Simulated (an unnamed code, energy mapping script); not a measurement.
# CrSe2 in the CdI2 structure: exchange couplings from total energies (isotropic strain to volume × 0.94), part 2 of 2

Wanted: the magnetic order of CrSe2 in the CdI2 structure, its couplings and an estimate of its ordering temperature, by PBEsol+U (2.45 eV).

PBEsol with U = 2.45 eV on Cr d, ortho-atomic projectors; plane waves, U on orthogonalised atomic orbitals unless named otherwise, collinear spin, no spin–orbit coupling.

So far. Step 8 (Compensated +− start in cell C (6 atoms)): The run ends antiferromagnetic, 87.56 meV a magnetic atom above the parallel order of its cell (energies taken at zero occupation width, not the printed F). Step 9 (Parallel start in cell D (9 atoms)): The run ends ferromagnetic. For each magnetic atom its energy differs from the parallel run of the first cell by -0.78 meV, an error that one common reference would have brought in.

**10. Run 8 (uncompensated ++−; cell D, 9 atoms)**

This order reverses 4 of the 6 neighbours at 3.52 Å, 0 of the 2 neighbours at 5.31 Å and 0 of the 6 neighbours at 6.10 Å, counted for an average magnetic atom.

The input, input.yaml:

```yaml
crystal:
  lattice:
    - [0.0, 0.0, -5.3078418792]
    - [0.0, 6.1013042567, 0.0]
    - [5.2838844817, -3.0506521284, 0.0]
  atoms:
    - { symbol: Cr, position: [0.0, 0.0, 0.0], spin: 3.0 }
    - { symbol: Cr, position: [0.0, 0.333333333, 0.666666667], spin: 3.0 }
    - { symbol: Cr, position: [0.0, 0.666666667, 0.333333333], spin: -3.0 }
    - { symbol: Se, position: [0.734689805, 0.333333333, 0.0] }
    - { symbol: Se, position: [0.734689805, 0.666666667, 0.666666666] }
    - { symbol: Se, position: [0.734689805, 0.0, 0.333333333] }
    - { symbol: Se, position: [0.265310195, 0.333333333, 0.333333334] }
    - { symbol: Se, position: [0.265310195, 0.666666667, 0.0] }
    - { symbol: Se, position: [0.265310195, 0.0, 0.666666667] }
magnetization:
  spin_polarized: true
kpoints:
  mp_grid: { grid: [7, 7, 7] }
hamiltonian:
  xc: pbesol
  hubbard:
    sites:
      - { species: Cr, l: d, u_eff: 2.45 }
      - { site: 0, l: d, u_eff: 2.45, starting_ns: [{ spin: up, occupation_matrix: cr1_major }, { spin: down, occupation_matrix: cr1_minor }] }
      - { site: 1, l: d, u_eff: 2.45, starting_ns: [{ spin: up, occupation_matrix: cr1_major }, { spin: down, occupation_matrix: cr1_minor }] }
      - { site: 2, l: d, u_eff: 2.45, starting_ns: [{ spin: up, occupation_matrix: cr1_minor }, { spin: down, occupation_matrix: cr1_major }] }
    projectors: ortho-atomic
    occupation_matrices:
      cr1_major:
        matrix:
          - [0.954, 0.0, 0.0, 0.0, 0.0]
          - [0.0, 0.694, 0.0, 0.0, -0.167]
          - [0.0, 0.0, 0.694, -0.167, 0.0]
          - [0.0, 0.0, -0.167, 0.84, 0.0]
          - [0.0, -0.167, 0.0, 0.0, 0.84]
      cr1_minor:
        matrix:
          - [0.084, 0.0, 0.0, 0.0, 0.0]
          - [0.0, 0.238, 0.0, 0.0, 0.106]
          - [0.0, 0.0, 0.238, 0.106, 0.0]
          - [0.0, 0.0, 0.106, 0.163, 0.0]
          - [0.0, 0.106, 0.0, 0.0, 0.163]
scf:
  occupations: { method: fermi_dirac, width: 0.03 }
output:
  eigenvalues: true
```

The run is started by

```
$ dft run input.yaml --threads 4 --pin off --max-ram 8192MiB --backend cpu --events-out ev --progress --plain --runs-dir out
```

Wall time 32 s (4 threads of Arm Neoverse V1, shared host); peak memory 1.4 GiB.

The run ends ferrimagnetic, 84.15 meV a magnetic atom above the parallel order of its cell (energies taken at zero occupation width, not the printed F).

**11. The fit**

Each energy difference is a sum of couplings weighted by the pairs that the order reverses. A few near shells are fitted to the differences by least squares. Energies are those extrapolated to zero occupation width, not the free energies F.

Energies from the parallel order of the same cell:

| order | atoms | energy (meV a magnetic atom) | moments (μB) | moments kept as typed | opposed neighbours at 3.52, 5.31, 6.10 Å |
| --- | --- | --- | --- | --- | --- |
| parallel in cell A | 6 | 0.00 | 2.79 | yes | 0, 0, 0 |
| compensated +− in cell A | 6 | 75.25 | 2.75 | yes | 4, 0, 4 |
| parallel in cell B | 6 | 0.00 | 2.79 | yes | 0, 0, 0 |
| compensated +− in cell B | 6 | 0.52 | 2.86 | yes | 0, 2, 0 |
| parallel in cell C | 6 | 0.00 | 2.78 | yes | 0, 0, 0 |
| compensated +− in cell C | 6 | 87.56 | 2.74 | yes | 4, 2, 4 |
| parallel in cell D | 9 | 0.00 | 2.79 | yes | 0, 0, 0 |
| uncompensated ++− in cell D | 9 | 84.15 | 2.70 to 2.75 | yes | 4, 0, 0 |

The Heisenberg fit (each pair counts twice, positive J is ferromagnetic):

| pair | distance (Å) | neighbours | J (meV) |
| --- | --- | --- | --- |
| Cr–Cr | 3.52 | 6 | 10.5 |
| Cr–Cr | 5.31 | 2 | 1.11 |
| Cr–Cr | 6.10 | 6 | -0.621 |

These orders cannot tell some unfitted shells from fitted ones: the value at 3.52 Å holds J(3.52) + J(7.05) + 2 J(8.82), the value at 5.31 Å holds J(5.31) + 6 J(8.82) and the value at 6.10 Å holds J(6.10) − J(7.05) − 2 J(8.82); other unfitted shells add to the values wholly or in part.

Adding the shell at 6.37 Å gives 11, 2.3, -1.1 and -0.37 meV and a mean-field temperature of 473 K, an exact solve that tests nothing.

In mean field these couplings order at 477 K, at q = 0 (the pattern repeats with the chemical cell).

**12. Finite temperature**

Mean field ignores fluctuations and overstates the ordering temperature, so the model is also sampled. The heat capacity peaks where order sets in.

Classical unit spins with these couplings on 12×12×8 copies of a cell that holds the lowest order (1152 spins), heat-bath sweeps, cooled from random directions, 897 sweeps to settle and 2691 measured at each temperature, averaged over 4 runs.

| T (K) | order along the lowest pattern | net moment | heat capacity (k_B a spin) |
| --- | --- | --- | --- |
| 57.2 | 0.92 | 0.92 | 1.06 |
| 97.8 | 0.87 | 0.87 | 1.07 |
| 159 | 0.77 | 0.77 | 1.20 |
| 199 | 0.68 | 0.68 | 1.30 |
| 240 | 0.58 | 0.58 | 1.58 |
| 281 | 0.39 | 0.39 | 1.97 |
| 301 | 0.25 | 0.25 | 1.92 |
| 342 | 0.12 | 0.12 | 1.16 |
| 382 | 0.09 | 0.09 | 0.80 |
| 423 | 0.07 | 0.07 | 0.63 |
| 484 | 0.06 | 0.06 | 0.46 |
| 524 | 0.05 | 0.05 | 0.38 |

The smoothed heat capacity peaks at 282 K.

**13. Beside the first set of runs**

The first set of orders, under PBEsol+U (2.45 eV), isotropic strain to volume × 1, took 23 min of CPU time summed over its finished orders (seed run apart), these 19 min.

| quantity | this set | first set |
| --- | --- | --- |
| J at 3.52 Å (3.60 Å in the first set), meV | 10.5 | 10.4 |
| J at 5.31 Å (5.42 Å in the first set), meV | 1.11 | -1.30 |
| J at 6.10 Å (6.23 Å in the first set), meV | -0.621 | -0.153 |
| ordering temperature, mean field, K | 477 | 498 |
| heat-capacity peak, Monte Carlo, K | 282 | 307 |

The leading coupling stays at 10.5 meV, as the two sets treat the shell nearly alike.

**14. Summary of results**

| Property | Result |
| --- | --- |
| lowest order tried | parallel |
| largest fitted value (a combination of shells), Cr–Cr at 3.52 Å | 10.5 meV |
| ordering temperature, mean field | 477 K |
| heat-capacity peak, Monte Carlo | 282 K |

What this shows: Of the orders tried, CrSe2 in the CdI2 structure (isotropic strain to volume × 0.94) prefers parallel moments under PBEsol+U (2.45 eV), and the heat capacity of the fitted model peaks near 282 K (Monte Carlo, classical spins). The margin is only 0.52 meV a magnetic atom, within reach of the numerical errors of such runs. The largest fitted value is 11 meV, at 3.52 Å. It is a combination of shells that these orders cannot split, so neither its size nor its sign can be laid on that pair alone. The orders also reverse pairs at 6.37 and 7.05 Å, which are not fitted, so the fitted values hold their part too. With 4 differences for 3 couplings the fit misses by 3.9 meV at most, a small part of the spread. In the fitted orders moments change by up to 3.3 % against the parallel run of the same cell, so their size stays put. Every order is gapless on its mesh at this level. In a metal exchange reaches farther, and a short model of fixed moments is less apt; where the compound is in fact an insulator, these couplings come from a wrongly metallic state. Monte Carlo puts the peak at 0.59 of the mean-field temperature, since mean field leaves out fluctuations. In tests on simple cubic and body-centred models such peaks lay 5 to 6 % under the bulk value. The cell was built from a prototype and relaxed before the change was imposed without further relaxation; a distortion that needs a larger cell, or another structure that the compound may prefer, is not captured.

[Logs and program files are shortened in this print: banners, set-up blocks, solver, clock and traceback lines can be left out without a mark of their own.]

[Logs are printed without paths, hosts, clocks, repeated set-up lines and the standing remarks that a program may print on its own settings, such as how far it seeks lower states.]

[Hosts, paths, dates, database ids (printed as entryN), source tags and the programs' standing remarks are cut or masked in the printed files.]

[Where a cell is said to come from a database of computed structures, the database is the Materials Project.]
